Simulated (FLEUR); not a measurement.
# Collinear magnetic orders of MnS (Rambergite) with FLEUR, part 2 of 3

Wanted: the moments of MnS (Rambergite) and the energy of each order that was tried.

FLEUR MaX-R8.1; PBEsol; all-electron FLAPW, Dirac cores, scalar-relativistic bands.

So far. Step 2 (Start 1: ferro ++): After 19 cycles the largest moment stands at 4.52 μB.

The database entry behind the starting cell differs from later determinations by our own check (about 0.3 % short against later determinations), so it need not match the best structure at ambient conditions.

## Step 3: Start 2: antiferro +-

An opposed order shows whether neighbours prefer unlike signs.

File inp.xml:

```
<?xml version="1.0" encoding="UTF-8" standalone="no"?>
<fleurInput fleurInputVersion="0.39">
   <comment>
      MnS
   </comment>
   <calculationSetup>
      <cutoffs Kmax="4.29" Gmax="12.9" GmaxXC="12.9" numbands="0"/>
      <scfLoop itmax="130" minDistance="0.00002" maxIterBroyd="15" imix="Anderson" alpha="0.05" precondParam="0.0" spinf="2.0" sdNocoIR="T"/>
      <coreElectrons ctail="T" frcor="F" kcrel="0" coretail_lmax="0"/>
      <xcFunctional name="PBEs" relativisticCorrections="F"/>
      <magnetism jspins="2"/>
      <soc l_soc="F" theta="0.0" phi="0.0" spav="F"/>
      <expertModes spex="0" secvar="F"/>
      <geometryOptimization l_f="F" forcealpha="1.0" forcemix="BFGS" epsdisp="0.00001" epsforce="0.00001"/>
      <ldaU l_linMix="F" mixParam="0.05" spinf="1.0"/>
   </calculationSetup>
   <cell>
      <bzIntegration valenceElectrons="42.0" mode="hist" fermiSmearingEnergy="0.00183747">
         <kPointListSelection listName="default-1"/>
         <xi:include xmlns:xi="http://www.w3.org/2001/XInclude" href="kpts.xml"> </xi:include>
      </bzIntegration>
      <xi:include xmlns:xi="http://www.w3.org/2001/XInclude" href="sym.xml"> </xi:include>
      <bulkLattice scale="1.0">
         <bravaisMatrix>
            <row-1>    7.5135510713529081     0.0000000000188973     0.0000000000000000</row-1>
            <row-2>   -3.7567755356859025     6.5069261004216132     0.0000000000000000</row-2>
            <row-3>    0.0000000000000000     0.0000000000000000    12.1547184334272007</row-3>
         </bravaisMatrix>
      </bulkLattice>
   </cell>
   <atomSpecies>
      <species name="Manganese 4.500" element="Mn" atomicNumber="25">
         <mtSphere radius="2.69" gridPoints="889" logIncrement="0.014"/>
         <atomicCutoffs lmax="10" lnonsphr="8"/>
         <electronConfig flipSpins="F">
            <coreConfig>(1s1/2) (2s1/2) (2p1/2) (2p3/2)</coreConfig>
            <valenceConfig>(3s1/2) (3p1/2) (3p3/2) (4s1/2) (3d3/2) (3d5/2)</valenceConfig>
            <stateOccupation state="(3d3/2)" spinUp="1.75" spinDown="0.25"/>
            <stateOccupation state="(3d5/2)" spinUp="3.0" spinDown="0.0"/>
         </electronConfig>
         <energyParameters s="4" p="4" d="3" f="4"/>
         <lo type="SCLO" l="0" n="3" eDeriv="0"/>
         <lo type="SCLO" l="1" n="3" eDeriv="0"/>
      </species>
      <species name="Manganese -4.500" element="Mn" atomicNumber="25">
         <mtSphere radius="2.69" gridPoints="889" logIncrement="0.014"/>
         <atomicCutoffs lmax="10" lnonsphr="8"/>
         <electronConfig flipSpins="F">
            <coreConfig>(1s1/2) (2s1/2) (2p1/2) (2p3/2)</coreConfig>
            <valenceConfig>(3s1/2) (3p1/2) (3p3/2) (4s1/2) (3d3/2) (3d5/2)</valenceConfig>
            <stateOccupation state="(3d3/2)" spinUp="0.25" spinDown="1.75"/>
            <stateOccupation state="(3d5/2)" spinUp="0.0" spinDown="3.0"/>
         </electronConfig>
         <energyParameters s="4" p="4" d="3" f="4"/>
         <lo type="SCLO" l="0" n="3" eDeriv="0"/>
         <lo type="SCLO" l="1" n="3" eDeriv="0"/>
      </species>
      <species name="Sulfur (S)" element="S" atomicNumber="16">
         <mtSphere radius="1.75" gridPoints="579" logIncrement="0.02"/>
         <atomicCutoffs lmax="6" lnonsphr="4"/>
         <electronConfig flipSpins="F">
            <coreConfig>(1s1/2) (2s1/2) (2p1/2) (2p3/2)</coreConfig>
            <valenceConfig>(3s1/2) (3p1/2) (3p3/2)</valenceConfig>
            <stateOccupation state="(3p1/2)" spinUp="0.666667" spinDown="0.666667"/>
            <stateOccupation state="(3p3/2)" spinUp="1.333333" spinDown="1.333333"/>
         </electronConfig>
         <energyParameters s="3" p="3" d="3" f="4"/>
      </species>
   </atomSpecies>
   <atomGroups>
      <atomGroup species="Manganese 4.500">
         <relPos label="                   1">1.000/3.000 -1.000/3.000 .0000000000</relPos>
         <force calculate="T" relaxXYZ="TTT"/>
      </atomGroup>
      <atomGroup species="Manganese -4.500">
         <relPos label="                   2">-1.000/3.000 1.000/3.000 1.000/2.000</relPos>
         <force calculate="T" relaxXYZ="TTT"/>
      </atomGroup>
      <atomGroup species="Sulfur (S)">
         <relPos label="                   3">1.000/3.000 -1.000/3.000 .3850000000</relPos>
         <force calculate="T" relaxXYZ="TTT"/>
      </atomGroup>
      <atomGroup species="Sulfur (S)">
         <relPos label="                   4">-1.000/3.000 1.000/3.000 -.1150000000</relPos>
         <force calculate="T" relaxXYZ="TTT"/>
      </atomGroup>
   </atomGroups>
   <output dos="F" band="F" slice="F">
      <bandDOS minEnergy="-.5*Htr" maxEnergy="0.5*Htr" sigma="0.015" storeEVData="T"/>
      <plotting iplot="0" polar="F">
         <plot TwoD="T" vec1="  1.0  0.0  0.0" vec2="  0.0  1.0  0.0" vec3="  0.0  0.0  1.0" zero="  0.0  0.0  0.0" file="plot"/>
      </plotting>
      <moessbauerParams electricFieldGradient="F" isomerShift="F" coreHyperfine="F" valenceHyperfine="F"/>
   </output>
</fleurInput>
```

File crystal.txt:

```
MnS
&input film=F cartesian=F /
3.97599999997  0.00000000001  0.00000000000
-1.98799999999  3.44331700542  0.00000000000
0.00000000000  0.00000000000  6.43200000000
1.8897261246
1.0 1.0 1.0

4
25 0.33333333333  0.66666666667  0.00000000000 : 4.500
25 0.66666666667  0.33333333333  0.50000000000 : -4.500
16 0.33333333333  0.66666666667  0.38500000000
16 0.66666666667  0.33333333333  0.88500000000

&kpt div1=6 div2=6 div3=6 gamma=T /
```

Started as:

```bash
> OMP_NUM_THREADS=1 inpgen -f crystal.txt > inpgen.log  # inp.xml is then edited as shown
> OMP_NUM_THREADS=1 mpirun -n 4 fleur_MPI > fleur.log
```

Log:

```text
[banner, memory and clock lines left out]
Welcome to FLEUR        (www.flapw.de)
      MaX-Release 8.1          (www.max-centre.eu)

 ========== k-point set info ==========
 Selected k-point list: default-1
 k-point list type: mesh
 0 x 0 x 0
 Number of k points: 36

 ------------Calculation Setup---------------------------
 Number of PE/node        :            4
 Number of OMP-threads    :            1
 k-points in parallel     :            4
 pe's per k-point         :            1
 No of k-point loops      :            9
 Eigenvalue solver        :       lapack
 Number of basis functions:          832
 Approximate size of matrices (H+S) per k-point:         0.021 GB
 Iteration:     1   Distance:       8.62553894 me/bohr^3
 Iteration:     2   Distance:       7.92484745 me/bohr^3
 Iteration:     3   Distance:       4.69430023 me/bohr^3
 Iteration:     4   Distance:       3.20052810 me/bohr^3
 Iteration:     5   Distance:       2.03286252 me/bohr^3
 Iteration:     6   Distance:       0.46247156 me/bohr^3
 Iteration:     7   Distance:       0.36885007 me/bohr^3
 Iteration:     8   Distance:       0.06252857 me/bohr^3
 Iteration:     9   Distance:       0.05337781 me/bohr^3
 Iteration:    10   Distance:       0.01326362 me/bohr^3
 Iteration:    11   Distance:       0.01210124 me/bohr^3
 Iteration:    12   Distance:       0.00463573 me/bohr^3
 Iteration:    13   Distance:       0.00298204 me/bohr^3
 Iteration:    14   Distance:       0.00206299 me/bohr^3
 Iteration:    15   Distance:       0.00049200 me/bohr^3
 Iteration:    16   Distance:       0.00044496 me/bohr^3
 Iteration:    17   Distance:       0.00030289 me/bohr^3
 Iteration:    18   Distance:       0.00012979 me/bohr^3
 Iteration:    19   Distance:       0.00004523 me/bohr^3
 Iteration:    20   Distance:       0.00002406 me/bohr^3
 Iteration:    21   Distance:       0.00000876 me/bohr^3

 ********************************************************************
 Run finished successfully
 Stop message:
   all done
 ********************************************************************

--- out.xml (last complete iteration) ---
<iteration numberForCurrentRun="   21" overallNumber="   21">
         [... left out ...]
         <bandgap value="0.5848047981" units="eV"/>
         <sumValenceSingleParticleEnergies value="-29.9360797130" units="Htr"/>
         <FermiEnergy value="0.1814612069" units="Htr"/>
         <valenceDensity>
            <mtCharges spin="1">
               <mtCharge atomType="1" total="9.3045791" s="1.2426419" p="3.2842561" d="4.7377120" f="0.0283973"/>
               <mtCharge atomType="2" total="4.9562115" s="1.1908941" p="3.2060224" d="0.5163335" f="0.0303237"/>
               <mtCharge atomType="3" total="1.4901244" s="0.5440493" p="0.9386869" d="0.0069579" f="0.0003488"/>
               <mtCharge atomType="4" total="1.5283275" s="0.5474512" p="0.9638873" d="0.0158379" f="0.0009754"/>
            </mtCharges>
            <mtCharges spin="2">
               <mtCharge atomType="1" total="4.9562111" s="1.1908940" p="3.2060223" d="0.5163333" f="0.0303237"/>
               <mtCharge atomType="2" total="9.3045789" s="1.2426418" p="3.2842558" d="4.7377122" f="0.0283973"/>
               <mtCharge atomType="3" total="1.5283283" s="0.5474513" p="0.9638880" d="0.0158379" f="0.0009754"/>
               <mtCharge atomType="4" total="1.4901245" s="0.5440493" p="0.9386871" d="0.0069579" f="0.0003488"/>
            </mtCharges>
            <spinDependentCharge spin="1" total="21.0000000" interstitial="3.7207575" mtSpheres="17.2792425"/>
            <spinDependentCharge spin="2" total="21.0000000" interstitial="3.7207572" mtSpheres="17.2792428"/>
            <totalCharge value="42.0000000000"/>
         </valenceDensity>
         [... left out ...]
         <magneticMomentsInMTSpheres units="muBohr">
            <globalMagMoment atomType="1" vec="0.00000   0.00000   4.34837"/>
            <localMagMoment atomType="1" vec="0.00000   0.00000   4.34837"/>
            <globalMagMoment atomType="2" vec="0.00000   0.00000  -4.34837"/>
            <localMagMoment atomType="2" vec="0.00000   0.00000  -4.34837"/>
            <globalMagMoment atomType="3" vec="0.00000   0.00000  -0.03820"/>
            <localMagMoment atomType="3" vec="0.00000   0.00000  -0.03820"/>
            <globalMagMoment atomType="4" vec="0.00000   0.00000   0.03820"/>
            <localMagMoment atomType="4" vec="0.00000   0.00000   0.03820"/>
         </magneticMomentsInMTSpheres>
         [... left out ...]
         <totalEnergy value="    -3112.2994367553" units="Htr">
            <sumOfEigenvalues value="    -1797.4277500579">
               <coreElectrons value="-1767.4916703450"/>
               <valenceElectrons value="-29.9360797130"/>
            </sumOfEigenvalues>
            <densityCoulombPotentialIntegral value="-4742.3144630204"/>
            <densityEffectivePotentialIntegral value="-4941.7169793610"/>
            <chargeDenXCDenIntegral value="-152.4316850096"/>
            <FockExchangeEnergyValence value="0.0000000000"/>
            <FockExchangeEnergyCore value="0.0000000000"/>
         [... left out ...]
            <tkbTimesEntropy value="0.0000065777"/>
            <freeEnergy value="-3112.2994433330"/>
            <extrapolationTo0K value="-3112.2994400441"/>
         </totalEnergy>
         <densityConvergence units="me/bohr^3">
            <chargeDensity spin="1" distance="0.0000055320"/>
            <chargeDensity spin="2" distance="0.0000055237"/>
            <overallChargeDensity distance="0.0000087619"/>
            <spinDensity distance="0.0000067423"/>
         </densityConvergence>
      </iteration>
```

Wall time 2 min (4 MPI ranks of Intel Xeon 6975P-C (Granite Rapids), shared host); peak memory 0.52 GiB.

Spin moment in the muffin-tin sphere by atom:

```
atom  spin moment in the muffin-tin sphere (μB)
 Mn1                                       4.35
 Mn2                                      -4.35
  S3                                      -0.04
  S4                                       0.04
```

Numbers from this step:

```
free energy                                                       : -84689.9823 eV
program's band gap on this mesh (in a metal only a level spacing) : 0.5848 eV
magnetization                                                     : 0 μB
final state                                                       : antiferromagnetic
```

It lies 174 meV a seeded atom under the first start, and its largest moment is 4.35 μB against 4.52 μB.

## Step 4: Start 3: antiferro q=(0,1/2,1/2) +-+-

Another pattern of signs weighs the neighbour shells otherwise.

This order needs a doubled cell of 8 atoms. The mesh is halved along the doubled vector, so that both cells sample the same points. The k list default-1 (kpts.xml, not shown) is a Γ-centred 6×3×6 mesh.

inp.xml, as its differences from that of step 3:

```diff
@@ -17,3 +17,3 @@
    <cell>
-      <bzIntegration valenceElectrons="42.0" mode="hist" fermiSmearingEnergy="0.00183747">
+      <bzIntegration valenceElectrons="84.0" mode="hist" fermiSmearingEnergy="0.00183747">
          <kPointListSelection listName="default-1"/>
@@ -24,5 +24,5 @@
          <bravaisMatrix>
-            <row-1>    7.5135510713529081     0.0000000000188973     0.0000000000000000</row-1>
-            <row-2>   -3.7567755356859025     6.5069261004216132     0.0000000000000000</row-2>
-            <row-3>    0.0000000000000000     0.0000000000000000    12.1547184334272007</row-3>
+            <row-1>    7.5135510714095997     0.0000000000000000     0.0000000000000000</row-1>
+            <row-2>   -7.5135510714095997    13.0138522007676372     0.0000000000000000</row-2>
+            <row-3>   -3.7567755357047998     6.5069261003838186    12.1547184334272007</row-3>
          </bravaisMatrix>
@@ -71,3 +71,3 @@
       <atomGroup species="Manganese 4.500">
-         <relPos label="                   1">1.000/3.000 -1.000/3.000 .0000000000</relPos>
+         <relPos label="                   1">1.000/3.000 1.000/3.000 .0000000000</relPos>
          <force calculate="T" relaxXYZ="TTT"/>
@@ -75,3 +75,11 @@
       <atomGroup species="Manganese -4.500">
-         <relPos label="                   2">-1.000/3.000 1.000/3.000 1.000/2.000</relPos>
+         <relPos label="                   2">1.000/3.000 -1.000/6.000 .0000000000</relPos>
+         <force calculate="T" relaxXYZ="TTT"/>
+      </atomGroup>
+      <atomGroup species="Manganese 4.500">
+         <relPos label="                   3">-1.000/3.000 -1.000/12.000 1.000/2.000</relPos>
+         <force calculate="T" relaxXYZ="TTT"/>
+      </atomGroup>
+      <atomGroup species="Manganese -4.500">
+         <relPos label="                   4">-1.000/3.000 5.000/12.000 1.000/2.000</relPos>
          <force calculate="T" relaxXYZ="TTT"/>
@@ -79,3 +87,3 @@
       <atomGroup species="Sulfur (S)">
-         <relPos label="                   3">1.000/3.000 -1.000/3.000 .3850000000</relPos>
+         <relPos label="                   5">1.000/3.000 .1408333333 .3850000000</relPos>
          <force calculate="T" relaxXYZ="TTT"/>
@@ -83,3 +91,11 @@
       <atomGroup species="Sulfur (S)">
-         <relPos label="                   4">-1.000/3.000 1.000/3.000 -.1150000000</relPos>
+         <relPos label="                   6">1.000/3.000 -.3591666667 .3850000000</relPos>
+         <force calculate="T" relaxXYZ="TTT"/>
+      </atomGroup>
+      <atomGroup species="Sulfur (S)">
+         <relPos label="                   7">-1.000/3.000 -.2758333334 -.1150000000</relPos>
+         <force calculate="T" relaxXYZ="TTT"/>
+      </atomGroup>
+      <atomGroup species="Sulfur (S)">
+         <relPos label="                   8">-1.000/3.000 .2241666666 -.1150000000</relPos>
          <force calculate="T" relaxXYZ="TTT"/>
```

File crystal.txt:

```
MnS
&input film=F cartesian=F /
3.97600000000  0.00000000000  0.00000000000
-3.97600000000  6.88663401080  0.00000000000
-1.98800000000  3.44331700540  6.43200000000
1.8897261246
1.0 1.0 1.0

8
25 0.33333333340  0.33333333340  0.00000000000 : 4.500
25 0.33333333330  0.83333333330  0.00000000000 : -4.500
25 0.66666666660  0.91666666660  0.50000000000 : 4.500
25 0.66666666660  0.41666666660  0.50000000000 : -4.500
16 0.33333333330  0.14083333330  0.38500000000
16 0.33333333330  0.64083333330  0.38500000000
16 0.66666666660  0.72416666660  0.88500000000
16 0.66666666660  0.22416666660  0.88500000000

&kpt div1=6 div2=3 div3=6 gamma=T /
```

Log:

```text
[banner, memory and clock lines left out]
Welcome to FLEUR        (www.flapw.de)
      MaX-Release 8.1          (www.max-centre.eu)

 ========== k-point set info ==========
 Selected k-point list: default-1
 k-point list type: mesh
 6 x 3 x 6
 Number of k points: 56

 [... set-up left out ...]
 Iteration:     1   Distance:       8.58203553 me/bohr^3
 Iteration:     2   Distance:       7.88734132 me/bohr^3
 Iteration:     3   Distance:       4.72345102 me/bohr^3
 Iteration:     4   Distance:       3.17712295 me/bohr^3
 Iteration:     5   Distance:       2.03782868 me/bohr^3
[...]
<sumOfEigenvalues value="    -3595.0012235138">
               <coreElectrons value="-3535.1018631540"/>
               <valenceElectrons value="-59.8993603598"/>
            </sumOfEigenvalues>
         [... left out ...]
            <freeEnergy value="-6224.6096489391"/>
            <extrapolationTo0K value="-6224.6096489391"/>
         </totalEnergy>
         <densityConvergence units="me/bohr^3">
            <chargeDensity spin="1" distance="0.0015985934"/>
            <chargeDensity spin="2" distance="0.0015986047"/>
            <overallChargeDensity distance="0.0018127901"/>
            <spinDensity distance="0.0026336037"/>
         </densityConvergence>
      </iteration>
```

Elapsed: 16 min, on 4 MPI ranks; peak memory 2 GiB.

The run was cut off at its time limit.

After 16 cycles the density distance stands at 0.0026 me/bohr³, still falling.

(Continued in part 3 of 3.)

[Logs and program files are shortened in this print: banners, set-up blocks, solver, clock and traceback lines can be left out without a mark of their own.]

[Logs are printed without paths, hosts, clocks, repeated set-up lines and the standing remarks that a program may print on its own settings, such as how far it seeks lower states.]

[Hosts, paths, dates, database ids (printed as entryN), source tags and the programs' standing remarks are cut or masked in the printed files.]

[Where a cell is said to come from a database of computed structures, the database is the Materials Project.]
